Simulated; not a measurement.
Records of electronic-structure calculations.

## Twisted h-SiC/h-AlN monolayer on bilayer, 50.57° (222 atoms): geometry optimisation

The cell holds 222 atoms: 74 Si, 74 C, 37 Al and 37 N. Its edges and angles: a = 18.948 Å, b = 18.948 Å, c = 18.580 Å, α = 90.0°, β = 90.0°, γ = 120.0°. It derives from SiC and AlN. h-SiC (a = 3.1 A) under h-AlN (a = 3.13 A), monolayer on bilayer, commensurate cell of 37 unit cells a layer, twist 50.57 deg, both strained to the mean lattice constant; facing atoms 3.19, 3.39 A apart; 12 A of vacuum; flat layers, displaced by a Gaussian of 0.01 A; then relaxed. Regions: layer 1, 74 atoms (37 Si and 37 C); layer 2, 74 atoms (37 Si and 37 C); layer 3, 74 atoms (37 Al and 37 N). Vacuum lies along c.

| Item | Value |
| --- | --- |
| method | Kohn-Sham DFT, PBE+D3(BJ), PAW (set soft_2), plane waves |
| program | unnamed code |
| settings of one run | cutoff 420 eV, 1×1×1 k-mesh, Gaussian occupations, smearing width 0.05 eV |
| cost | 3 runs, 17 min in all on 8 threads of Arm Neoverse V2, shared host (the runs of this entry) |
| notes | One k-point samples the zone, so gaps and level spacings can miss the band edges. The program’s warnings: xc potential rough in thin density. |
| energy change in the relaxation | -28.19 meV/atom |
| r.m.s. displacement | 0.304 Å |
| largest displacement | 0.952 Å |
| free energy per atom | -449.4637 eV/atom |
| r.m.s. force component | 0.00526 eV/Å |
| spacing of highest filled and lowest empty level | 2.045 eV |
| wall time of the 3 DFT runs | 17 min |

Relaxation lowers the energy by 28.2 meV/atom and moves atoms by 0.30 Å r.m.s.; the r.m.s. force component goes from 0.31 to 0.0053 eV/Å. First to last step the energy falls by 6.257 eV; the largest move, 0.95 Å, is that of N160, with 4 other atoms within 2 % of it.

[Hosts, paths, dates, database ids (printed as entryN), source tags and the programs' standing remarks are cut or masked in the printed files.]
